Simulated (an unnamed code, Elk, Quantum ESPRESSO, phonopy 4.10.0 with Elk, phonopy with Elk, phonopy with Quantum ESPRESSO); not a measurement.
# Ca3Si (Pm-3m): zone-centre modes from displaced atoms, part 2 of 2

Aim: the zone-centre modes of Ca3Si (Pm-3m) from the forces on displaced atoms, in more than one program.

Quantum ESPRESSO 7.5; DFT LDA, scalar-relativistic, plane waves, PseudoDojo norm-conserving pseudopotentials (first level; the others are named where they enter).

So far. Step 5 (Force constants by phonopy, Quantum ESPRESSO LDA (own …): The lowest optical mode at Γ lies at 105 cm⁻¹. Step 6 (Forces on displaced atoms, Elk LDA): The largest force components lie between 0.052 and 0.15 eV/Å.

The structure was built from a prototype and need not be the compound's stable phase.

### Step 7. Force constants by phonopy, Elk LDA

Level of this step: DFT LDA, all-electron LAPW, scalar-relativistic valence (phonopy 4.10.0 with Elk).

File phonons.py:

```python
import numpy as np
import phonopy

ph = phonopy.load('phonopy_disp.yaml', produce_fc=False, is_nac=False)
f = np.load('forces.npy')
ph.forces = f - f.mean(axis=1, keepdims=True)
ph.produce_force_constants()
ph.symmetrize_force_constants()
ph.run_qpoints([[0, 0, 0]])
print('THz', np.round(ph.qpoints.frequencies[0], 3))
ph.set_irreps([0, 0, 0], degeneracy_tolerance=0.05)
ph.show_irreps()
```

Started as:

```bash
$ python phonons.py
```

Log:

```text
THz [-0.    -0.     0.     3.353  3.353  3.353  4.166  4.166  4.166  7.686
  7.686  7.686]

-------------------------------
  Irreducible representations
-------------------------------
q-point: [0. 0. 0.]
Point group: m-3m
Point group at q-point: m-3m

Original rotation matrices:

     1         2         3         4         5         6
 --------  --------  --------  --------  --------  --------
  1  0  0  -1  0  0   0 -1  0   0  1  0  -1  0  0   1  0  0
  0  1  0   0 -1  0   1  0  0  -1  0  0   0 -1  0   0  1  0
  0  0  1   0  0 -1   0  0  1   0  0 -1   0  0  1   0  0 -1

     7         8         9        10        11        12
 --------  --------  --------  --------  --------  --------
  0  1  0   0 -1  0   1  0  0  -1  0  0   0 -1  0   0  1  0
 -1  0  0   1  0  0   0 -1  0   0  1  0  -1  0  0   1  0  0
  0  0  1   0  0 -1   0  0 -1   0  0  1   0  0 -1   0  0  1

    13        14        15        16        17        18
 --------  --------  --------  --------  --------  --------
 -1  0  0   1  0  0   0  1  0   0 -1  0   0  0  1   0  0 -1
  0  1  0   0 -1  0   1  0  0  -1  0  0   1  0  0  -1  0  0
  0  0 -1   0  0  1   0  0 -1   0  0  1   0  1  0   0 -1  0

    19        20        21        22        23        24
 --------  --------  --------  --------  --------  --------
  0  0  1   0  0 -1   0  0  1   0  0 -1   0  0  1   0  0 -1
  0 -1  0   0  1  0  -1  0  0   1  0  0   0  1  0   0 -1  0
  1  0  0  -1  0  0   0 -1  0   0  1  0  -1  0  0   1  0  0

    25        26        27        28        29        30
 --------  --------  --------  --------  --------  --------
  0  0 -1   0  0  1   0  0 -1   0  0  1   0  0 -1   0  0  1
  1  0  0  -1  0  0   0 -1  0   0  1  0  -1  0  0   1  0  0
  0 -1  0   0  1  0  -1  0  0   1  0  0   0  1  0   0 -1  0

    31        32        33        34        35        36
 --------  --------  --------  --------  --------  --------
  0  0 -1   0  0  1   0  1  0   0 -1  0   1  0  0  -1  0  0
[...]
37        38        39        40        41        42
 --------  --------  --------  --------  --------  --------
[...]
43        44        45        46        47        48
 --------  --------  --------  --------  --------  --------
[...]
Transformation matrix:

 1.000  0.000  0.000
 0.000  1.000  0.000
 0.000  0.000  1.000

Rotation matrices after transformation matrix:

     E         i        C4        S4       C4^2       sgh
 --------  --------  --------  --------  --------  --------
[...]
C4        S4       C4^2       sgh       C2        sgd
 --------  --------  --------  --------  --------  --------
[...]
C4^2       sgh       C2        sgd       C3        S6
 --------  --------  --------  --------  --------  --------
[...]
C2        sgd       C3        S6        C4        S4
 --------  --------  --------  --------  --------  --------
[...]
C3        S6        C2        sgd       C3        S6
 --------  --------  --------  --------  --------  --------
[...]
C4        S4        C3        S6        C4        S4
 --------  --------  --------  --------  --------  --------
[...]
0  1  0   0 -1  0   0  0  1   0  0 -1   0  0  1   0  0 -1
  1  0  0  -1  0  0   1  0  0  -1  0  0   0 -1  0   0  1  0

    C3        S6        C2        sgd       C3        S6
 --------  --------  --------  --------  --------  --------
  0 -1  0   0  1  0  -1  0  0   1  0  0   0 -1  0   0  1  0
  0  0  1   0  0 -1   0  0  1   0  0 -1   0  0 -1   0  0  1
 -1  0  0   1  0  0   0  1  0   0 -1  0   1  0  0  -1  0  0

    C2        sgd       C3        S6        C4        S4
 --------  --------  --------  --------  --------  --------
 -1  0  0   1  0  0   0  1  0   0 -1  0   1  0  0  -1  0  0
  0  0 -1   0  0  1   0  0 -1   0  0  1   0  0 -1   0  0  1
  0 -1  0   0  1  0  -1  0  0   1  0  0   0  1  0   0 -1  0

Character table:

  1 (  -0.000): T1u
    ( 3,   0.0) ( 3, 180.0) ( 1,   0.0) ( 1, 180.0) ( 1, 180.0) ( 1,   0.0)
    ( 1,   0.0) ( 1, 180.0) ( 1, 180.0) ( 1,   0.0) ( 1, 180.0) ( 1,   0.0)
    ( 1, 180.0) ( 1,   0.0) ( 1, 180.0) ( 1,   0.0) ( 0,   0.0) ( 0,   0.0)
    ( 1, 180.0) ( 1,   0.0) ( 0,   0.0) ( 0,   0.0) ( 1,   0.0) ( 1, 180.0)
    ( 0,   0.0) ( 0,   0.0) ( 1, 180.0) ( 1,   0.0) ( 0,   0.0) ( 0,   0.0)
    ( 1,   0.0) ( 1, 180.0) ( 0,   0.0) ( 0,   0.0) ( 1,   0.0) ( 1, 180.0)
    ( 0,   0.0) ( 0,   0.0) ( 1, 180.0) ( 1,   0.0) ( 0,   0.0) ( 0,   0.0)
    ( 1, 180.0) ( 1,   0.0) ( 0,   0.0) ( 0,   0.0) ( 1,   0.0) ( 1, 180.0)

  4 (   3.353): T2u
    ( 3,   0.0) ( 3, 180.0) ( 1, 180.0) ( 1,   0.0) ( 1, 180.0) ( 1,   0.0)
    ( 1, 180.0) ( 1,   0.0) ( 1, 180.0) ( 1,   0.0) ( 1,   0.0) ( 1, 180.0)
    ( 1, 180.0) ( 1,   0.0) ( 1,   0.0) ( 1, 180.0) ( 0,   0.0) ( 0,   0.0)
    ( 1,   0.0) ( 1, 180.0) ( 0,   0.0) ( 0,   0.0) ( 1, 180.0) ( 1,   0.0)
    ( 0,   0.0) ( 0,   0.0) ( 1,   0.0) ( 1, 180.0) ( 0,   0.0) ( 0,   0.0)
    ( 1, 180.0) ( 1,   0.0) ( 0,   0.0) ( 0,   0.0) ( 1, 180.0) ( 1,   0.0)
    ( 0,   0.0) ( 0,   0.0) ( 1,   0.0) ( 1, 180.0) ( 0,   0.0) ( 0,   0.0)
    ( 1,   0.0) ( 1, 180.0) ( 0,   0.0) ( 0,   0.0) ( 1, 180.0) ( 1,   0.0)

  7 (   4.166): T1u
[...]
10 (   7.686): T1u
    ( 3,   0.0) ( 3, 180.0) ( 1,   0.0) ( 1, 180.0) ( 1, 180.0) ( 1,   0.0)
    ( 1,   0.0) ( 1, 180.0) ( 1, 180.0) ( 1,   0.0) ( 1, 180.0) ( 1,   0.0)
    ( 1, 180.0) ( 1,   0.0) ( 1, 180.0) ( 1,   0.0) ( 0,   0.0) ( 0,   0.0)
    ( 1, 180.0) ( 1,   0.0) ( 0,   0.0) ( 0,   0.0) ( 1,   0.0) ( 1, 180.0)
    ( 0,   0.0) ( 0,   0.0) ( 1, 180.0) ( 1,   0.0) ( 0,   0.0) ( 0,   0.0)
    ( 1,   0.0) ( 1, 180.0) ( 0,   0.0) ( 0,   0.0) ( 1,   0.0) ( 1, 180.0)
    ( 0,   0.0) ( 0,   0.0) ( 1, 180.0) ( 1,   0.0) ( 0,   0.0) ( 0,   0.0)
    ( 1, 180.0) ( 1,   0.0) ( 0,   0.0) ( 0,   0.0) ( 1,   0.0) ( 1, 180.0)
```

Worked out from the results:

```
highest optical zone-centre mode (no LO-TO term) : 256.4 cm⁻¹
lowest optical zone-centre mode                  : 111.8 cm⁻¹
```

No LO-TO term; unit eigenvectors of the mass-weighted matrix. Modes at Γ, with each element's share of the kinetic energy:

| mode | frequency (cm⁻¹) | symmetry | Si % | Ca % |
| --- | --- | --- | --- | --- |
| 1 | 0.0 | T1u | 19 | 81 |
| 2 | 0.0 | T1u | 19 | 81 |
| 3 | 0.0 | T1u | 19 | 81 |
| 4 | 111.8 | T2u | 0 | 100 |
| 5 | 111.8 | T2u | 0 | 100 |
| 6 | 111.8 | T2u | 0 | 100 |
| 7 | 139.0 | T1u | 79 | 21 |
| 8 | 139.0 | T1u | 79 | 21 |
| 9 | 139.0 | T1u | 79 | 21 |
| 10 | 256.4 | T1u | 2 | 98 |
| 11 | 256.4 | T1u | 2 | 98 |
| 12 | 256.4 | T1u | 2 | 98 |

The highest optical mode goes from 249 cm⁻¹ in the first level to 256 cm⁻¹ in the same cell.

### Step 8. The two compared: Quantum ESPRESSO LDA PseudoDojo 60 (own cell) and Elk LDA

Both runs label their modes, so like is set beside like.

Worked out from the results:

```
root-mean-square difference : 7.72 cm⁻¹
largest difference          : 9.1 cm⁻¹
```

Optical modes, paired by symmetry label. Frequencies side by side, by row:

| q (reciprocal lattice) | mode | Quantum ESPRESSO LDA PseudoDojo 60 (own cell) (cm⁻¹) | Elk LDA (cm⁻¹) |
| --- | --- | --- | --- |
| 0 0 0 | 4 | 105.3 | 111.8 |
| 0 0 0 | 5 | 105.3 | 111.8 |
| 0 0 0 | 6 | 105.3 | 111.8 |
| 0 0 0 | 7 | 129.9 | 139 |
| 0 0 0 | 8 | 129.9 | 139 |
| 0 0 0 | 9 | 129.9 | 139 |
| 0 0 0 | 10 | 249.1 | 256.4 |
| 0 0 0 | 11 | 249.1 | 256.4 |
| 0 0 0 | 12 | 249.1 | 256.4 |

The largest difference on the solved modes is 9.1 cm⁻¹, 3.7 % of the first level's highest frequency, on a mode that goes from 130 to 139 cm⁻¹.

### Step 9. The ladder

Results are set side by side.

Optical modes at the zone centre, no LO-TO term. Levels:

| level | volume (Å³/atom) | highest (cm⁻¹) | median (cm⁻¹) | lowest optical (cm⁻¹) | imaginary modes |
| --- | --- | --- | --- | --- | --- |
| Quantum ESPRESSO LDA PseudoDojo 60 (own cell) | 25.72 | 249.1 | 129.9 | 105.3 | 0 |
| Elk LDA | 25.72 | 256.4 | 139 | 111.8 | 0 |

The highest mode spans 249.1 to 256.4 cm⁻¹ over the rows.

### Step 10. Results

- space group after relaxation: Pm-3m
- highest and lowest optical mode, Quantum ESPRESSO LDA PseudoDojo 60 (own cell): 249 and 105 cm⁻¹
- highest and lowest optical mode, Elk LDA: 256 and 112 cm⁻¹
- highest optical zone-centre mode (no LO-TO term) (first level): 249.1 cm⁻¹

What this shows: With Quantum ESPRESSO LDA the optical modes of Ca3Si at the zone centre run from 105 to 249 cm⁻¹, so it is stable at Γ. In the first level's cell, Elk LDA misses Quantum ESPRESSO LDA PseudoDojo 60 by 3.1 % of its highest frequency (root mean square). Elk is the one all-electron program here; Quantum ESPRESSO LDA PseudoDojo 60 (own cell) comes nearest to it, within 3.1 %. The levels ran on unlike k meshes (10×10×10 and 8×8×8), which enters the differences in a metal. No row of the table has an imaginary mode at the zone centre; other wavevectors were not solved. These are harmonic frequencies at zero temperature: anharmonic shifts and linewidths and thermal expansion are left out. In a metal the frequencies hang on the k mesh and the smearing, most of all near Kohn anomalies. The unnamed code's run uses PAW files made for PBE under another functional. The structure is a hypothetical one, built on a prototype. The electrons are smeared by 0.1 eV in the forces, which acts like an electron temperature; in a metal or semimetal, modes can move by several per cent with it and with the k mesh.

Measured cost of this study's runs, whether or not they are used above (Ca3Si, 4 atoms), all on 2 threads of AMD EPYC 7R13 (Zen 3), shared host:

| program | run | level | k-mesh | cutoff | supercell | wall time |
| --- | --- | --- | --- | --- | --- | --- |
| unnamed code | SCF | LDA | 4×4×4 | 420 eV | – | 7.1 s |

[Host names and launcher messages were left out of these logs when they were recorded.]

[Logs are printed without paths, hosts, clocks, repeated set-up lines and the standing remarks that a program may print on its own settings, such as how far it seeks lower states.]

[Hosts, paths, dates, database ids (printed as entryN), source tags and the programs' standing remarks are cut or masked in the printed files.]
